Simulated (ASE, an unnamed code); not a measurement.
# Settings and their price: TiO2(101) slab with HCOO (112 atoms)

The cell holds 112 atoms: 36 Ti, 74 O, 1 C and 1 H. Cell: a = 11.355 Å, b = 10.239 Å, c = 25.026 Å, α = 90.0°, β = 90.0°, γ = 90.0°. It derives from TiO2 (anatase). Anatase TiO2 (cell 3.785, 3.785, 9.514, 90, 90, 90), (101) slab of 3 repeat layers, 3 x 1 surface cells, 12 Å of vacuum; atoms within 3.17 Å of the bottom held; 1 HCOO on bridge sites; displaced by a Gaussian of 0.03 Å. Regions: slab, 108 atoms (36 Ti and 72 O); HCOO adsorbates, 4 atoms (1 C, 2 O and 1 H). Vacuum lies along c.

Geometry: as in the input.

Reference run: Kohn-Sham DFT, PBE+D3(BJ), PAW (set soft_2), plane waves (unnamed code), cutoff 420 eV, Γ point, gaussian smearing of 0.05 eV.

| Property | Result |
| --- | --- |
| r.m.s. force component | 1.181 eV/Å |
| SCF cycles | 56 |
| time | 1.7 min on 4 threads of Intel Xeon Platinum 8559C (Emerald Rapids), shared host |

Q: Estimate how much each variant changes the results, and its time and memory.
- support functions medium
- cutoff 600 eV
- k-mesh 2×2×1
- dispersion off
- functional PBEsol+D3(BJ)
- cutoff 250 eV
- functional r2SCAN+D3(BJ) (500 eV)
- spin polarised

Each row is set against the plane-wave reference (Kohn-Sham DFT, PBE+D3(BJ), PAW (set soft_2), plane waves; r.m.s. force component 1.18 eV/Å). Energies are set beside the reference only for runs with its functional, potentials and electron count. Times are for 4 threads of Intel Xeon Platinum 8559C (Emerald Rapids), shared host. The reference's time includes grids, which some other runs skip.

| run | Δ force, r.m.s. (meV/Å) | share of r.m.s. force (%) | Δ energy (meV/atom) | cycles | time | host memory (GiB) |
| --- | --- | --- | --- | --- | --- | --- |
| reference | - | - | - | 56 | 1.7 min | 4.3 |
| support functions medium | 1.32 | 0.112 | -5.52 | 24 | 4.6 min | 7.3 |
| cutoff 600 eV | 0.982 | 0.0832 | -4.43 | 58 | 2.7 min | 6.7 |
| k-mesh 2×2×1 | 25.2 | 2.13 | 2.11 | 58 | 7.2 min | 9.7 |
| dispersion off | 33.4 | 2.83 | - | 56 | 94 s | 4.3 |
| functional PBEsol+D3(BJ) | 101 | 8.58 | - | 64 | 1.7 min | 4.3 |
| cutoff 250 eV | 163 | 13.8 | 1499 | 65 | 56 s | 2.2 |
| functional r2SCAN+D3(BJ) (500 eV) | 113 | 9.58 | - | 63 | 4.7 min | 8.6 |
| spin polarised | 48.6 | 4.11 | -2.15 | 25 | 2.1 min | 7.7 |

Among the changes of functional, dispersion, potentials or spin set against this reference, functional r2SCAN+D3(BJ) (500 eV) moves the forces most, by 113 meV/Å r.m.s. (9.6 %). Among numerical settings the force difference runs from 0.98 meV/Å (cutoff 600 eV) to 163 meV/Å (cutoff 250 eV). The tighter setting k-mesh 2×2×1 moves forces by 2.1 %, so the reference isn't converged in that respect. At 112 atoms the run with support functions medium takes roughly 2.7 times the time of plane waves (whose run also made extra analyses, so the like-for-like ratio is larger), in 24 SCF cycles against 56. In energy the support functions at preset levels lie below plane waves at 420 eV. Their grid holds more waves than that cutoff, so part of the difference is likely the reference's own basis error. The main run has no spin polarisation, so moments on Ti can't form in it, and no Hubbard term. The electron count is odd and the run has no spin polarisation, so levels at the top are partly filled by construction.

[Hosts, paths, dates, database ids (printed as entryN), source tags and the programs' standing remarks are cut or masked in the printed files.]
